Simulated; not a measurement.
# I(V) of Tc(0001) / 5.0 Å / 2 layers Al(111) / 5.0 Å / Tc(0001)

How does Tc(0001) / 5.0 Å / 2 layers Al(111) / 5.0 Å / Tc(0001) conduct as the bias rises, and where does the voltage fall?

Main program and level: unnamed code; plane-wave DFT, PBE, PAW files; density and current solved under bias between two reservoirs (Landauer), atoms on ideal sites; PAW set dft+soft_1.

**1. The starting structure**

The cell holds 26 atoms: 24 Tc and 2 Al. Cell: a = 2.740 Å, b = 2.740 Å, c = 74.928 Å, α = 90.0°, β = 90.0°, γ = 120.0°. It derives from Tc and Al. Regions: left lead, 12 atoms (12 Tc); right lead, 12 atoms (12 Tc); film, 2 atoms (2 Al). Vacuum lies along c.

**2. With a voltage probe of 50 meV**

The density is solved on a 8×8 mesh with one point along the slab's normal, since vacuum closes the cell; the transmission takes a finer 16×16 mesh, because tunnelling weighs small parts of the zone. The current is taken at 300 K, and the energy step of 0.036 eV resolves that Fermi function; the density is filled with the wider smearing of 0.1 eV, which the coarser mesh needs. The outer part of each lead acts as a reservoir. The middle film gets a voltage probe: a level width of 0.05 eV and a Fermi level of its own, at which no net current enters it.

input.yaml reads:

```yaml
crystal:
  lattice:
    - [2.74, 0.0, 0.0]
    - [-1.37, 2.3729096064, 0.0]
    - [0.0, 0.0, 74.9284693396]
  atoms:
    - { symbol: Tc, position: [0.3333333333, 0.6666666667, 0.0934224342] }
    - { symbol: Tc, position: [0.6666666667, 0.3333333333, 0.1227704247] }
    - { symbol: Tc, position: [0.3333333333, 0.6666666667, 0.1521184151] }
    - { symbol: Tc, position: [0.6666666667, 0.3333333333, 0.1814664055] }
    - { symbol: Tc, position: [0.3333333333, 0.6666666667, 0.2108143959] }
    - { symbol: Tc, position: [0.6666666667, 0.3333333333, 0.2401623863] }
    - { symbol: Tc, position: [0.3333333333, 0.6666666667, 0.2695103767] }
    - { symbol: Tc, position: [0.6666666667, 0.3333333333, 0.2988583672] }
    - { symbol: Tc, position: [0.3333333333, 0.6666666667, 0.3282063576] }
    - { symbol: Tc, position: [0.6666666667, 0.3333333333, 0.357554348] }
    - { symbol: Tc, position: [0.3333333333, 0.6666666667, 0.3869023384] }
    - { symbol: Tc, position: [0.6666666667, 0.3333333333, 0.4162503288] }
    - { symbol: Al, position: [0.0, 0.0, 0.482980639] }
    - { symbol: Al, position: [0.3333333333, 0.6666666667, 0.517019361] }
    - { symbol: Tc, position: [0.6666666667, 0.3333333333, 0.5837496712] }
    - { symbol: Tc, position: [0.3333333333, 0.6666666667, 0.6130976616] }
    - { symbol: Tc, position: [0.6666666667, 0.3333333333, 0.642445652] }
    - { symbol: Tc, position: [0.3333333333, 0.6666666667, 0.6717936424] }
    - { symbol: Tc, position: [0.6666666667, 0.3333333333, 0.7011416328] }
    - { symbol: Tc, position: [0.3333333333, 0.6666666667, 0.7304896233] }
    - { symbol: Tc, position: [0.6666666667, 0.3333333333, 0.7598376137] }
    - { symbol: Tc, position: [0.3333333333, 0.6666666667, 0.7891856041] }
    - { symbol: Tc, position: [0.6666666667, 0.3333333333, 0.8185335945] }
    - { symbol: Tc, position: [0.3333333333, 0.6666666667, 0.8478815849] }
    - { symbol: Tc, position: [0.6666666667, 0.3333333333, 0.8772295753] }
    - { symbol: Tc, position: [0.3333333333, 0.6666666667, 0.9065775658] }
kpoints:
  mp_grid: { grid: [8, 8, 1] }
hamiltonian:
  xc: pbe
  pseudopotentials: { kind: paw, paw: { Al: "soft_1/Al.paw" } }
scf:
  occupations: { method: fermi_dirac, width: 0.1 }
  max_iter: 80
output:
  current_voltage:
    leads: [[5, 7], [19, 21]]
    bias: [0.5]
    kmesh: [16, 16]
    de: 0.036
    electrode_ends: [11, 14]
    voltage_probe: { sites: [12, 13], broadening: 0.05 }
  write_potential: true
  write_density: true
  volumetric_format: npy
```

Command:

```console
$ dft run input.yaml --threads 8 --pin off --max-ram 15360MiB --backend cpu --events-out ev --progress --plain --runs-dir out
```

Numbers of over 12 decimals in the logs are rounded to 6 here.

Log:

```text
Engine: dft, aarch64-unknown-linux-gnu
Pseudopotentials: kind: paw
Pseudopotential: Tc, paw, valence charge 15, recommended cutoff 500 eV (normal), Tc.paw
Pseudopotential: Al, paw, valence charge 3, recommended cutoff 420 eV (normal), soft_1/Al.paw
Functional definition: PBE
  parameter kappa = 0.804
  parameter beta = 0.066725
  exchange = pbe_x(kappa = kappa, mu = beta*pi^2/3)
  correlation = pbe_c(beta = beta)
Crystal: 26 atoms, lattice volume = 487.168 Å³
Basis set: ecut = 500 eV, 12033 PW (Γ)
Bands: 220, of which v1, the nominal top of the filled ones, is band 183 counted from 1 (182 counted from 0)
Symmetry: 6 space group operations
Space group: P3m1 (ITA 156), of the structure as read, at distance tolerance 7.9e-5 Å
k-points: 10 of 64 (time reversal used)
Non-local potential: Tc, projectors of the file, l = 0: 3, l = 1: 3, l = 2: 2, l = 3: 2
Non-local potential: Al, projectors of the file, l = 0: 2, l = 1: 2, l = 2: 1
PAW form: soft (Blöchl's): semilocal exchange-correlation on the pseudo side does not see the compensation charge
PAW one-centre angular grid: Tc, 590 points (default); XC on 64 Gauss nodes
PAW one-centre angular grid: Al, 110 points (default); XC on 64 Gauss nodes
Initial wavefunctions: pseudopotential atomic-orbital guess
Functional: x = pbe(κ = 0.804, μ = 0.219515), c = pbe(β = 0.066725)
SCF iter   1: F=—  HF=-130636.642319 eV  |F-HF|=—  |Δ(HF+E_count)|=         —  Δρ=5.57e-2  dr2=1.16e3  ethr=3.10e-3  ⟨swp⟩=7.3  Hψ=8690  notcnv=0
preconditioner: auto → LDOS  [metal: Δε(μ)=0.011 eV  Ē_g=4.652 eV  σ=0.100 eV  W_gap=0.03  n_scr=62 (ndim 8)  ℏωp=22.2 eV  f_vac=0.182  D(μ)=20.77/eV (n_scr^D=192)  β→1.0]
SCF iter   2: F=—  HF=-130628.010056 eV  |F-HF|=—  |Δ(HF+E_count)|=    8.63e0  Δρ=4.28e-2  dr2=2.21e2  ethr=3.10e-3  ⟨swp⟩=3.6  Hψ=5270  notcnv=0  defer=30
SCF iter   3: F=—  HF=-130624.156287 eV  |F-HF|=—  |Δ(HF+E_count)|=    3.85e0  Δρ=9.66e-3  dr2=5.77e1  ethr=3.10e-3  ⟨swp⟩=3.3  Hψ=4032  notcnv=0  defer=8
SCF iter   4: F=—  HF=-130624.018616 eV  |F-HF|=—  |Δ(HF+E_count)|=   1.38e-1  Δρ=8.01e-3  dr2=5.39e0  ethr=3.10e-3  ⟨swp⟩=2.7  Hψ=3091  notcnv=0  defer=8
SCF iter   5: F=—  HF=-130623.915400 eV  |F-HF|=—  |Δ(HF+E_count)|=   1.03e-1  Δρ=3.40e-3  dr2=2.73e0  ethr=1.47e-3  ⟨swp⟩=1.7  Hψ=2925  notcnv=0  defer=8
SCF iter   6: F=—  HF=-130623.875199 eV  |F-HF|=—  |Δ(HF+E_count)|=   4.02e-2  Δρ=1.22e-3  dr2=7.59e-1  ethr=7.47e-4  ⟨swp⟩=2.1  Hψ=2725  notcnv=0  defer=11
SCF iter   7: F=—  HF=-130623.865442 eV  |F-HF|=—  |Δ(HF+E_count)|=   9.76e-3  Δρ=3.45e-4  dr2=2.18e-2  ethr=2.07e-4  ⟨swp⟩=2.2  Hψ=3209  notcnv=0  defer=7
SCF iter   8: F=—  HF=-130623.864329 eV  |F-HF|=—  |Δ(HF+E_count)|=   1.11e-3  Δρ=1.08e-4  dr2=4.72e-3  ethr=5.95e-6  ⟨swp⟩=2.5  Hψ=3020  notcnv=0  defer=7
SCF iter   9: F=—  HF=-130623.864278 eV  |F-HF|=—  |Δ(HF+E_count)|=   5.09e-5  Δρ=2.93e-5  dr2=1.63e-4  ethr=1.29e-6  ⟨swp⟩=1.8  Hψ=2603  notcnv=0  defer=7
SCF iter  10: F=—  HF=-130623.864247 eV  |F-HF|=—  |Δ(HF+E_count)|=   3.11e-5  Δρ=1.00e-5  dr2=6.92e-5  ethr=4.46e-8  ⟨swp⟩=2.1  Hψ=3071  notcnv=0  defer=7
SCF iter  11: F=—  HF=-130623.866268 eV  |F-HF|=—  |Δ(HF+E_count)|=   2.02e-3  Δρ=3.13e-6  dr2=1.03e-5  ethr=1.89e-8  ⟨swp⟩=1.3  Hψ=2241  notcnv=0  defer=7
SCF iter  12: F=—  HF=-130623.866268 eV  |F-HF|=—  |Δ(HF+E_count)|=   1.17e-7  Δρ=9.92e-7  dr2=3.66e-7  ethr=2.81e-9  ⟨swp⟩=2.0  Hψ=2934  notcnv=0  defer=7
SCF iter  13: F=-130623.866268 eV  HF=-130623.866268 eV  |F-HF|=3.36e-8  |Δ(HF+E_count)|=   1.54e-8  Δρ=3.85e-7  dr2=3.40e-8  ethr=2.73e-11  ⟨swp⟩=7.6  Hψ=5908  notcnv=0
SCF 1 converged in 13 iterations: F = -130623.866268 eV  dr2 = 3.40e-8
  greatest PAW one-centre occupation: 0.990 electrons in one spin orbital (limit 2), on the Tc atom at site 17 (counted from 0), in its partial waves of l = 0
bias +0 V, iteration  1: dr2 2.94e-1 eV, mean Fermi level 15.3307 eV
bias +0 V, iteration  2: dr2 2.77e-3 eV, mean Fermi level 15.3322 eV
bias +0 V, iteration  3: dr2 1.06e-4 eV, mean Fermi level 15.3325 eV
bias +0 V, iteration  4: dr2 4.78e-6 eV, mean Fermi level 15.3325 eV
bias +0 V, iteration  5: dr2 1.57e-7 eV, mean Fermi level 15.3325 eV
bias +0 V, iteration  6: dr2 1.44e-8 eV, mean Fermi level 15.3325 eV
transmission: 162 of 1620 steps passed
transmission: 324 of 1620 steps passed
[...]
transmission: 1620 of 1620 steps passed
bias +0.5 V, iteration  1: dr2 1.18e3 eV, mean Fermi level 15.3373 eV
bias +0.5 V, iteration  2: dr2 2.66e1 eV, mean Fermi level 15.3299 eV
bias +0.5 V, iteration  3: dr2 1.25e0 eV, mean Fermi level 15.3322 eV
bias +0.5 V, iteration  4: dr2 1.24e-2 eV, mean Fermi level 15.3330 eV
bias +0.5 V, iteration  5: dr2 7.34e-5 eV, mean Fermi level 15.3330 eV
bias +0.5 V, iteration  6: dr2 6.03e-6 eV, mean Fermi level 15.3330 eV
bias +0.5 V, iteration  7: dr2 1.51e-6 eV, mean Fermi level 15.3330 eV
bias +0.5 V, iteration  8: dr2 7.08e-8 eV, mean Fermi level 15.3330 eV
transmission: 162 of 1620 steps passed
transmission: 324 of 1620 steps passed
[...]
transmission: 1620 of 1620 steps passed
bias +0.5 V, iteration  1: dr2 4.24e-1 eV, mean Fermi level 15.3303 eV
bias +0.5 V, iteration  2: dr2 1.15e-1 eV, mean Fermi level 15.3260 eV
bias +0.5 V, iteration  3: dr2 9.05e-3 eV, mean Fermi level 15.3225 eV
bias +0.5 V, iteration  4: dr2 2.20e-5 eV, mean Fermi level 15.3231 eV
bias +0.5 V, iteration  5: dr2 8.42e-5 eV, mean Fermi level 15.3232 eV
bias +0.5 V, iteration  6: dr2 9.33e-6 eV, mean Fermi level 15.3231 eV
bias +0.5 V, iteration  7: dr2 2.76e-7 eV, mean Fermi level 15.3231 eV
bias +0.5 V, iteration  8: dr2 3.04e-7 eV, mean Fermi level 15.3231 eV
bias +0.5 V, iteration  9: dr2 1.18e-7 eV, mean Fermi level 15.3231 eV
bias +0.5 V, iteration 10: dr2 9.67e-10 eV, mean Fermi level 15.3231 eV
transmission: 162 of 1620 steps passed
transmission: 324 of 1620 steps passed
[...]
transmission: 1620 of 1620 steps passed
bias +0.5 V, iteration  1: dr2 5.74e-2 eV, mean Fermi level 15.3241 eV
bias +0.5 V, iteration  2: dr2 1.01e-2 eV, mean Fermi level 15.3250 eV
bias +0.5 V, iteration  3: dr2 4.97e-4 eV, mean Fermi level 15.3255 eV
bias +0.5 V, iteration  4: dr2 2.09e-5 eV, mean Fermi level 15.3256 eV
bias +0.5 V, iteration  5: dr2 3.13e-8 eV, mean Fermi level 15.3256 eV
transmission: 162 of 1620 steps passed
transmission: 324 of 1620 steps passed
[...]
transmission: 1620 of 1620 steps passed
bias +0.5 V, iteration  1: dr2 5.52e-4 eV, mean Fermi level 15.3255 eV
bias +0.5 V, iteration  2: dr2 1.20e-4 eV, mean Fermi level 15.3254 eV
bias +0.5 V, iteration  3: dr2 5.26e-7 eV, mean Fermi level 15.3253 eV
bias +0.5 V, iteration  4: dr2 2.55e-8 eV, mean Fermi level 15.3253 eV
transmission: 162 of 1620 steps passed
transmission: 324 of 1620 steps passed
[...]
transmission: 1620 of 1620 steps passed
WARN: The output density's exchange-correlation potential varies sharply where the density is thin. Do not read a vacuum level from v_tot or v_xc, or from such a field of the output density. On a cell that repeats whose density bears no net charge and no dipole along the vacuum's axis use v_es (v_loc + v_h of the components); under efield.dipole_correction with no amplitude use v_es + v_field, which holds any externa [...]
SCF converged after 13 iterations
Free energy (F): -130623.866268 eV
Harris-Foulkes:  -130623.866268 eV  (|F-HF|=3.36e-8)
Internal energy: -130623.043195 eV  (E = F + TS)
E sigma→0 (E₀):  -130623.454731 eV
Entropy (-TS):   -0.823073 eV (-31.657 meV/atom)
Fermi energy:    15.325181 eV
--- Per-component energies (eV) ---
  E_band       = -3631.352041
  E_kinetic    = 15005.773681
  E_local      = -502717.325461  (includes V_loc(G=0)·N_el)
  E_nonlocal   = 6886.127243
  E_hartree    = 243609.014617
  E_xc         = -5817.507545
  E_vxc        = -7129.462546  (∫ρ·V_xc dr)
  E_paw        = -79617.144287  (= ΣΔE_a)
  E_vpaw       = -2894.532735  (= ΣTr[D̂ρ^β])
  E_aug_tail   = -0.000712  (compensation charges beyond the density's cutoff)
  E_ewald      = 192028.019270
  E_smearing   = -0.823073  (= −TS)
  E_closure    = 0.000000  (closes the sum)
  Σ components = -130623.866268   (vs F -130623.866268, Δ=0.00e0)
--- Band table (eV; the first three rows and the last of 10) ---
  k-point 0: bands = [... 179 lower, 14.3246, 14.3246, 14.3246, 14.3246, 14.4301, 14.4301, 14.4301, 14.4301, ... 33 higher]
  k-point 1: bands = [... 179 lower, 14.4746, 14.4746, 14.5128, 14.5129, 14.5789, 14.6043, 14.6097, 14.6097, ... 33 higher]
  k-point 2: bands = [... 179 lower, 14.7880, 14.7882, 14.8842, 14.8842, 15.1227, 15.1227, 15.3603, 15.3603, ... 33 higher]
  k-point 9: bands = [... 179 lower, 15.1520, 15.1844, 15.1849, 15.2845, 15.2847, 15.4600, 15.4602, 15.7841, ... 33 higher]
--- Current–voltage curve ---
  leads      : [5, 7] from 7.00 to 31.19 and [19, 21] from 43.74 to 67.93 Å, reservoirs outside 22.39 and 52.54
  electrodes : end at 31.19 and 43.74 Å
  density    : 377 bands, filled at a thermal energy of 1.000e-1 eV; current at 300 K
  bias (V)   current (A)   every other point   every other energy   edges, levels   drop (V)   electrons moved   misfit (meV)   iterations
        +0      0.0000e0            0.0000e0             0.0000e0        0.0000e0     +0.000            0.00e0           52.5   6
      +0.5     6.8127e-7           4.9433e-7            6.8294e-7       1.6062e-8     +0.493           4.16e-3           54.1   27
  At 0 V the conductance is 3.6719e-6 S, 5.6475e13 S/m².
```

It took 14 min on 8 threads of Arm Neoverse V1, shared host; peak memory 8.9 GiB.

In the SCF lines HF is the Harris–Foulkes energy and dr2 the Hartree energy of the density residual, in eV; the loop may stop once dr2 is under the threshold and the program's other checks hold. Hψ counts applications of the Hamiltonian.

This step gave:

```yaml
free_energy: -130623.8663 eV
energy_at_zero_smearing: -130623.4547 eV
fermi_energy: 15.33 eV
conductance_at_0_v: 5.65e13 S/m²
conductance_at_0_v_per_cell: 0.04739 G₀
current_at_0p5_v: 6.81e-7 A
voltage_drop_at_0p5_v: 0.4931 V
cell_area: 6.502 Å²
i_v_at_the_lowest_positive_bias_per_cell: 0.01759 G₀
```

Cell area 6.502 Å². The current through one cell, I by bias:

| bias (V) | current through one cell, I (μA) |
| --- | --- |
| 0.000 | 0 |
| 0.500 | 0.681 |

Curves for up to five of the biases; the window between the two Fermi levels is ±V/2. The transmission per spin, zone mean by energy, zero at the mean Fermi level; read off at these points:

| energy (eV) | 0 V | 0.5 V |
| --- | --- | --- |
| -0.540 | - | 0.0185 |
| -0.504 | - | 0.0181 |
| -0.468 | - | 0.0158 |
| -0.432 | - | 0.0155 |
| -0.396 | - | 0.0196 |
| -0.360 | - | 0.00729 |
| -0.324 | - | 0.00723 |
| -0.288 | 0.0292 | 0.00740 |
| -0.252 | 0.0303 | 0.0110 |
| -0.216 | 0.0222 | 0.0189 |
| -0.180 | 0.0755 | 0.0222 |
| -0.144 | 0.0256 | 0.0176 |
| -0.108 | 0.0119 | 0.00635 |
| -0.072 | 0.0134 | 0.00924 |
| -0.036 | 0.0200 | 0.00370 |
| 0.000 | 0.0422 | 0.00390 |
| 0.036 | 0.0522 | 0.0112 |
| 0.072 | 0.0342 | 0.0175 |
| 0.108 | 0.0223 | 0.00723 |
| 0.144 | 0.0122 | 0.0118 |
| 0.180 | 0.0114 | 0.0131 |
| 0.216 | 0.0108 | 0.0134 |
| 0.252 | 0.0105 | 0.0151 |
| 0.288 | 0.0203 | 0.0159 |
| 0.324 | - | 0.0166 |
| 0.360 | - | 0.0117 |
| 0.396 | - | 0.00691 |
| 0.432 | - | 0.00725 |
| 0.468 | - | 0.00854 |
| 0.504 | - | 0.00946 |
| 0.540 | - | 0.0140 |

Table of open channels of the leads at 0 V, zone mean by energy, zero at the Fermi level:

| energy (eV) | channels left | channels right |
| --- | --- | --- |
| -0.288 | 1.54 | 1.54 |
| -0.252 | 1.56 | 1.56 |
| -0.216 | 1.61 | 1.61 |
| -0.180 | 1.52 | 1.52 |
| -0.144 | 1.56 | 1.56 |
| -0.108 | 1.52 | 1.52 |
| -0.072 | 1.38 | 1.38 |
| -0.036 | 1.38 | 1.38 |
| 0.000 | 1.55 | 1.55 |
| 0.036 | 1.59 | 1.59 |
| 0.072 | 1.48 | 1.48 |
| 0.108 | 1.55 | 1.55 |
| 0.144 | 1.5 | 1.5 |
| 0.180 | 1.41 | 1.41 |
| 0.216 | 1.41 | 1.41 |
| 0.252 | 1.41 | 1.41 |
| 0.288 | 1.45 | 1.45 |

Table of Hartree potential energy less that at 0 V, planar mean, 0.5 V by z:

| z (Å) | Hartree potential energy less that at 0 V, planar mean, 0.5 V (eV) |
| --- | --- |
| 0.0 | -0.00757 |
| 2.5 | 0.115 |
| 5.0 | 0.228 |
| 7.5 | 0.243 |
| 10.0 | 0.243 |
| 12.5 | 0.243 |
| 15.0 | 0.242 |
| 17.5 | 0.242 |
| 20.0 | 0.241 |
| 22.5 | 0.241 |
| 25.0 | 0.239 |
| 27.5 | 0.238 |
| 30.0 | 0.237 |
| 32.5 | 0.223 |
| 35.0 | 0.0548 |
| 37.5 | 0.0624 |
| 40.0 | 0.0485 |
| 42.5 | -0.236 |
| 45.0 | -0.247 |
| 47.5 | -0.250 |
| 50.0 | -0.252 |
| 52.5 | -0.255 |
| 55.0 | -0.254 |
| 57.5 | -0.255 |
| 60.0 | -0.257 |
| 62.5 | -0.257 |
| 65.0 | -0.257 |
| 67.5 | -0.257 |
| 70.0 | -0.238 |
| 72.5 | -0.126 |

The biased cycles converged, and the potential of a lead differs from one period to the next by at most 54 meV, more than the few hundredths of an eV wanted.

By hand: at 0.5 V the transmission averages 0.0120 per spin between −V/2 and V/2, so I ≈ G0 T V = 7.748×10⁻⁵ S × 0.0120 × 0.5 V = 4.7e-7 A, against 6.8e-7 A from the program's sum. The listed transmission is the coherent part alone; the rest of the current passes by way of the voltage probe.

(Continued in part 2 of 2.)

[Logs are printed without paths, hosts, clocks, repeated set-up lines and the standing remarks that a program may print on its own settings, such as how far it seeks lower states.]

[Hosts, paths, dates, database ids (printed as entryN), source tags and the programs' standing remarks are cut or masked in the printed files.]
